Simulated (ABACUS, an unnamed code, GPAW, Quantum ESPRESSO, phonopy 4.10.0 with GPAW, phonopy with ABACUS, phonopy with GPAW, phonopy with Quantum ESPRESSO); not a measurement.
# CsH3Pb (Pm-3m): frozen phonons in the unit cell, part 2 of 3

Aim: the zone-centre modes of CsH3Pb (Pm-3m) from the forces on displaced atoms, in more than one program.

Quantum ESPRESSO 7.5; DFT LDA, plane waves, GBRV ultrasoft pseudopotentials (first level; the others are named where they enter).

So far, highest optical zone-centre mode (no LO-TO term) (cm⁻¹): step 5 (from forces to phonons, Quantum ESPRESSO LDA (own cell)) 465.

The structure was built from a prototype and need not be the compound's stable phase.

## 7. Force constants by phonopy, GPAW LDA

Level of this step: DFT LDA, scalar-relativistic, plane waves, GPAW PAW setups (phonopy 4.10.0 with GPAW).

phonons.py reads:

```python
import numpy as np
import phonopy

ph = phonopy.load('phonopy_disp.yaml', produce_fc=False, is_nac=False)
f = np.load('forces.npy')
ph.forces = f - f.mean(axis=1, keepdims=True)
ph.produce_force_constants()
ph.symmetrize_force_constants()
ph.run_qpoints([[0, 0, 0]])
print('THz', np.round(ph.qpoints.frequencies[0], 3))
ph.set_irreps([0, 0, 0], degeneracy_tolerance=0.05)
ph.show_irreps()
```

Started as:

```sh
$ python phonons.py
```

Output:

```text
THz [-36.875 -36.875 -36.875  -0.     -0.      0.      2.073   2.073   2.073
  10.899  10.899  10.899  14.227  14.227  14.227]

-------------------------------
  Irreducible representations
-------------------------------
q-point: [0. 0. 0.]
Point group: m-3m
Point group at q-point: m-3m

Original rotation matrices:

     1         2         3         4         5         6
 --------  --------  --------  --------  --------  --------
  1  0  0  -1  0  0   0 -1  0   0  1  0  -1  0  0   1  0  0
  0  1  0   0 -1  0   1  0  0  -1  0  0   0 -1  0   0  1  0
  0  0  1   0  0 -1   0  0  1   0  0 -1   0  0  1   0  0 -1

     7         8         9        10        11        12
 --------  --------  --------  --------  --------  --------
  0  1  0   0 -1  0   1  0  0  -1  0  0   0 -1  0   0  1  0
 -1  0  0   1  0  0   0 -1  0   0  1  0  -1  0  0   1  0  0
  0  0  1   0  0 -1   0  0 -1   0  0  1   0  0 -1   0  0  1

    13        14        15        16        17        18
 --------  --------  --------  --------  --------  --------
 -1  0  0   1  0  0   0  1  0   0 -1  0   0  0  1   0  0 -1
  0  1  0   0 -1  0   1  0  0  -1  0  0   1  0  0  -1  0  0
  0  0 -1   0  0  1   0  0 -1   0  0  1   0  1  0   0 -1  0

    19        20        21        22        23        24
 --------  --------  --------  --------  --------  --------
  0  0  1   0  0 -1   0  0  1   0  0 -1   0  0  1   0  0 -1
  0 -1  0   0  1  0  -1  0  0   1  0  0   0  1  0   0 -1  0
  1  0  0  -1  0  0   0 -1  0   0  1  0  -1  0  0   1  0  0

    25        26        27        28        29        30
 --------  --------  --------  --------  --------  --------
  0  0 -1   0  0  1   0  0 -1   0  0  1   0  0 -1   0  0  1
  1  0  0  -1  0  0   0 -1  0   0  1  0  -1  0  0   1  0  0
  0 -1  0   0  1  0  -1  0  0   1  0  0   0  1  0   0 -1  0

    31        32        33        34        35        36
 --------  --------  --------  --------  --------  --------
  0  0 -1   0  0  1   0  1  0   0 -1  0   1  0  0  -1  0  0
[...]
37        38        39        40        41        42
 --------  --------  --------  --------  --------  --------
[...]
43        44        45        46        47        48
 --------  --------  --------  --------  --------  --------
[...]
Transformation matrix:

 1.000  0.000  0.000
 0.000  1.000  0.000
 0.000  0.000  1.000

Rotation matrices after transformation matrix:

     E         i        C4        S4       C4^2       sgh
 --------  --------  --------  --------  --------  --------
[...]
C4        S4       C4^2       sgh       C2        sgd
 --------  --------  --------  --------  --------  --------
[...]
C4^2       sgh       C2        sgd       C3        S6
 --------  --------  --------  --------  --------  --------
[...]
C2        sgd       C3        S6        C4        S4
 --------  --------  --------  --------  --------  --------
[...]
C3        S6        C2        sgd       C3        S6
 --------  --------  --------  --------  --------  --------
[...]
C4        S4        C3        S6        C4        S4
 --------  --------  --------  --------  --------  --------
[...]
0  1  0   0 -1  0   0  0  1   0  0 -1   0  0  1   0  0 -1
  1  0  0  -1  0  0   1  0  0  -1  0  0   0 -1  0   0  1  0

    C3        S6        C2        sgd       C3        S6
 --------  --------  --------  --------  --------  --------
  0 -1  0   0  1  0  -1  0  0   1  0  0   0 -1  0   0  1  0
  0  0  1   0  0 -1   0  0  1   0  0 -1   0  0 -1   0  0  1
 -1  0  0   1  0  0   0  1  0   0 -1  0   1  0  0  -1  0  0

    C2        sgd       C3        S6        C4        S4
 --------  --------  --------  --------  --------  --------
 -1  0  0   1  0  0   0  1  0   0 -1  0   1  0  0  -1  0  0
  0  0 -1   0  0  1   0  0 -1   0  0  1   0  0 -1   0  0  1
  0 -1  0   0  1  0  -1  0  0   1  0  0   0  1  0   0 -1  0

Character table:

  1 ( -36.875): T1u
    ( 3,   0.0) ( 3, 180.0) ( 1,   0.0) ( 1, 180.0) ( 1, 180.0) ( 1,   0.0)
    ( 1,   0.0) ( 1, 180.0) ( 1, 180.0) ( 1,   0.0) ( 1, 180.0) ( 1,   0.0)
    ( 1, 180.0) ( 1,   0.0) ( 1, 180.0) ( 1,   0.0) ( 0,   0.0) ( 0,   0.0)
    ( 1, 180.0) ( 1,   0.0) ( 0,   0.0) ( 0,   0.0) ( 1,   0.0) ( 1, 180.0)
    ( 0,   0.0) ( 0,   0.0) ( 1, 180.0) ( 1,   0.0) ( 0,   0.0) ( 0,   0.0)
    ( 1,   0.0) ( 1, 180.0) ( 0,   0.0) ( 0,   0.0) ( 1,   0.0) ( 1, 180.0)
    ( 0,   0.0) ( 0,   0.0) ( 1, 180.0) ( 1,   0.0) ( 0,   0.0) ( 0,   0.0)
    ( 1, 180.0) ( 1,   0.0) ( 0,   0.0) ( 0,   0.0) ( 1,   0.0) ( 1, 180.0)

  4 (  -0.000): T1u
    ( 3,   0.0) ( 3, 180.0) ( 1,   0.0) ( 1, 180.0) ( 1, 180.0) ( 1,   0.0)
    ( 1,   0.0) ( 1, 180.0) ( 1, 180.0) ( 1,   0.0) ( 1, 180.0) ( 1,   0.0)
    ( 1, 180.0) ( 1,   0.0) ( 1, 180.0) ( 1,   0.0) ( 0,   0.0) ( 0,   0.0)
    ( 1, 180.0) ( 1,   0.0) ( 0,   0.0) ( 0,   0.0) ( 1,   0.0) ( 1, 180.0)
    ( 0,   0.0) ( 0,   0.0) ( 1, 180.0) ( 1,   0.0) ( 0,   0.0) ( 0,   0.0)
    ( 1,   0.0) ( 1, 180.0) ( 0,   0.0) ( 0,   0.0) ( 1,   0.0) ( 1, 180.0)
    ( 0,   0.0) ( 0,   0.0) ( 1, 180.0) ( 1,   0.0) ( 0,   0.0) ( 0,   0.0)
    ( 1, 180.0) ( 1,   0.0) ( 0,   0.0) ( 0,   0.0) ( 1,   0.0) ( 1, 180.0)

  7 (   2.073): T1u
[...]
10 (  10.899): T2u
[...]
13 (  14.227): T1u
    ( 3,   0.0) ( 3, 180.0) ( 1,   0.0) ( 1, 180.0) ( 1, 180.0) ( 1,   0.0)
    ( 1,   0.0) ( 1, 180.0) ( 1, 180.0) ( 1,   0.0) ( 1, 180.0) ( 1,   0.0)
    ( 1, 180.0) ( 1,   0.0) ( 1, 180.0) ( 1,   0.0) ( 0,   0.0) ( 0,   0.0)
    ( 1, 180.0) ( 1,   0.0) ( 0,   0.0) ( 0,   0.0) ( 1,   0.0) ( 1, 180.0)
    ( 0,   0.0) ( 0,   0.0) ( 1, 180.0) ( 1,   0.0) ( 0,   0.0) ( 0,   0.0)
    ( 1,   0.0) ( 1, 180.0) ( 0,   0.0) ( 0,   0.0) ( 1,   0.0) ( 1, 180.0)
    ( 0,   0.0) ( 0,   0.0) ( 1, 180.0) ( 1,   0.0) ( 0,   0.0) ( 0,   0.0)
    ( 1, 180.0) ( 1,   0.0) ( 0,   0.0) ( 0,   0.0) ( 1,   0.0) ( 1, 180.0)
```

Worked out from the results:

```yaml
highest_optical_zone_centre_mode_no_lo_to_term: 474.6 cm⁻¹
lowest_optical_zone_centre_mode: -1230 cm⁻¹
```

No LO-TO term; unit eigenvectors of the mass-weighted matrix. The modes at Γ (shares of kinetic energy by element, %) (negative means imaginary):

```
mode  frequency (cm⁻¹)  symmetry  Cs %  Pb %  H %
   1           -1230.0       T1u     0     0  100
   2           -1230.0       T1u     0     0  100
   3           -1230.0       T1u     0     0  100
   4               0.0       T1u    39    60    1
   5               0.0       T1u    39    60    1
   6               0.0       T1u    39    60    1
   7              69.1       T1u    61    39    0
   8              69.1       T1u    61    39    0
   9              69.1       T1u    61    39    0
  10             363.5       T2u     0     0  100
  11             363.5       T2u     0     0  100
  12             363.5       T2u     0     0  100
  13             474.6       T1u     0     1   99
  14             474.6       T1u     0     1   99
  15             474.6       T1u     0     1   99
```

The highest optical mode goes from 465 cm⁻¹ in the first level to 475 cm⁻¹ in the same cell.

## 8. The two compared: Quantum ESPRESSO LDA GBRV ultrasoft 40 (own cell) and GPAW LDA 650

Both runs label their modes, so like is set beside like.

Worked out from the results:

| Quantity | Value |
| --- | --- |
| root-mean-square difference | 25.96 cm⁻¹ |
| largest difference | 49.2 cm⁻¹ |

Optical modes, paired by symmetry label. Frequencies side by side, by row:

```
q (reciprocal lattice)  mode  Quantum ESPRESSO LDA GBRV ultrasoft 40 (own cell) (cm⁻¹)  GPAW LDA 650 (cm⁻¹)
                 0 0 0     1                                                     -1243                -1230
                 0 0 0     2                                                     -1243                -1230
                 0 0 0     3                                                     -1243                -1230
                 0 0 0     7                                                     68.56                69.14
                 0 0 0     8                                                     68.56                69.14
                 0 0 0     9                                                     68.56                69.14
                 0 0 0    10                                                     314.3                363.5
                 0 0 0    11                                                     314.3                363.5
                 0 0 0    12                                                     314.3                363.5
                 0 0 0    13                                                     464.6                474.6
                 0 0 0    14                                                     464.6                474.6
                 0 0 0    15                                                     464.6                474.6
```

The largest difference on the solved modes is 49.2 cm⁻¹, 4.0 % of the first level's largest frequency in size, on a mode that goes from 314 to 364 cm⁻¹.

## 9. Displaced cells, ABACUS LDA

Plane waves with PseudoDojo NC potentials: the basis doesn't move with the atoms and converges with the cutoff.

This step: DFT LDA, scalar-relativistic, plane waves, PseudoDojo norm-conserving pseudopotentials (ABACUS 3.10.1).

forces.py reads:

```python
import os
import numpy as np
from ase.io import read, write
import re
import subprocess
from ase.calculators.calculator import Calculator, all_changes
from ase.data import atomic_masses, atomic_numbers
from ase.units import Bohr, GPa
from glob import glob

INPUT = """INPUT_PARAMETERS
calculation scf
basis_type pw
dft_functional lda
ecutwfc 62.0
pseudo_dir ../pseudo
smearing_method gauss
smearing_sigma 0.002
scf_thr 1e-10
scf_nmax 200
mixing_type broyden
mixing_beta 0.5
symmetry 1
cal_force 1
cal_stress 0
"""
KPT = "K_POINTS\n0\nGamma\n6 6 6 0 0 0\n"


class Abacus(Calculator):
    implemented_properties = ['energy', 'free_energy', 'forces', 'stress']

    def calculate(self, atoms=None, properties=None, system_changes=all_changes):
        super().calculate(atoms, properties, system_changes)
        a, d = self.atoms, self.directory
        elements = list(dict.fromkeys(a.symbols))
        stru = 'ATOMIC_SPECIES\n' + ''.join(f'{e} {atomic_masses[atomic_numbers[e]]:.4f} {e}.upf\n' for e in elements)
        stru += f'\nLATTICE_CONSTANT\n{1 / Bohr:.10f}\n\nLATTICE_VECTORS\n' + ''.join('%.10f %.10f %.10f\n' % tuple(v) for v in a.cell)
        stru += '\nATOMIC_POSITIONS\nDirect\n'
        for e in elements:
            x = a.get_scaled_positions(wrap=False)[a.symbols == e]
            stru += f'\n{e}\n0.0\n{len(x)}\n' + ''.join('%.10f %.10f %.10f 1 1 1\n' % tuple(v) for v in x)
        os.makedirs(d, exist_ok=True)
        for name, text in (('INPUT', INPUT), ('KPT', KPT), ('STRU', stru)):
            open(f'{d}/{name}', 'w').write(text)
        subprocess.run('abacus > abacus.out', shell=True, cwd=d, check=True)
        log = open(f'{d}/OUT.ABACUS/running_scf.log').read()
        if 'convergence has not been achieved' in log:
            raise RuntimeError('SCF not converged')
        rows = lambda head, n, k: np.array([l.split()[-3:] for l in log.split(head)[-1].split('\n') if len(l.split()) == k and re.search(r'\d\.\d', l)][:n], float)
        self.results['energy'] = self.results['free_energy'] = float(re.findall(r'!FINAL_ETOT_IS\s+(\S+)', log)[-1])
        self.results['forces'] = rows('TOTAL-FORCE (eV/Angstrom)', len(a), 4)
        if 'TOTAL-STRESS' in log:
            self.results['stress'] = -rows('TOTAL-STRESS (KBAR)', 3, 3).flat[[0, 4, 8, 5, 2, 1]] * 0.1 * GPa


def calculator(label):
    return Abacus(directory=label)

forces = []
for name in sorted(glob('POSCAR-*')):
    atoms = read(name, format='vasp')
    atoms.calc = calculator(name.replace('POSCAR', 'disp'))
    forces.append(atoms.get_forces())
    print(name, 'energy', round(atoms.get_potential_energy(), 6), 'eV  largest force', round(float(abs(forces[-1]).max()), 5), 'eV/A', flush=True)
np.save('forces.npy', np.array(forces))
```

POSCAR reads:

```
Cs Pb H 
 1.0000000000000000
     4.4920143999999995    0.0000000000000000    0.0000000000000000
     0.0000000000000000    4.4920143999999995    0.0000000000000000
     0.0000000000000000    0.0000000000000000    4.4920143999999995
 Cs  Pb  H  
   1   1   3
Direct
  0.0000000000000000  0.0000000000000000  0.0000000000000000
  0.5000000000000000  0.5000000000000000  0.5000000000000000
  0.5000000000000000  0.5000000000000000  0.0000000000000000
  0.5000000000000000  0.0000000000000000  0.5000000000000000
  0.0000000000000000  0.5000000000000000  0.5000000000000000
```

displace.py reads:

```python
import phonopy
from phonopy.interface.calculator import read_crystal_structure, write_supercells_with_displacements

cell, info = read_crystal_structure('POSCAR', interface_mode='vasp')
ph = phonopy.Phonopy(cell, supercell_matrix=[1, 1, 1], primitive_matrix='P')
ph.generate_displacements(distance=0.03)
write_supercells_with_displacements('vasp', ph.supercell, ph.supercells_with_displacements)
ph.save('phonopy_disp.yaml')
print(len(ph.supercells_with_displacements), 'displaced supercells of', len(ph.supercell), 'atoms')
```

Started as:

```sh
$ python displace.py
$ OMP_NUM_THREADS=2 python forces.py
```

Output:

```text
Info: Local MPI proc number: 1,OpenMP thread number: 2,Total thread number: 2,Local thread limit: 128
POSCAR-001 energy -2596.085955 eV  largest force 0.04795 eV/A
Info: Local MPI proc number: 1,OpenMP thread number: 2,Total thread number: 2,Local thread limit: 128
POSCAR-002 energy -2596.085971 eV  largest force 0.07297 eV/A
Info: Local MPI proc number: 1,OpenMP thread number: 2,Total thread number: 2,Local thread limit: 128
POSCAR-003 energy -2596.087571 eV  largest force 0.11076 eV/A
```

Numbers from this step:

```
net force left over, by displaced cell : 0, 0, 0 eV/Å
```

The largest force components lie between 0.048 and 0.11 eV/Å.

(Part 2 of 3 ends here.)

[Host names and launcher messages were left out of these logs when they were recorded.]

[Logs are printed without paths, hosts, clocks, repeated set-up lines and the standing remarks that a program may print on its own settings, such as how far it seeks lower states.]

[Hosts, paths, dates, database ids (printed as entryN), source tags and the programs' standing remarks are cut or masked in the printed files.]
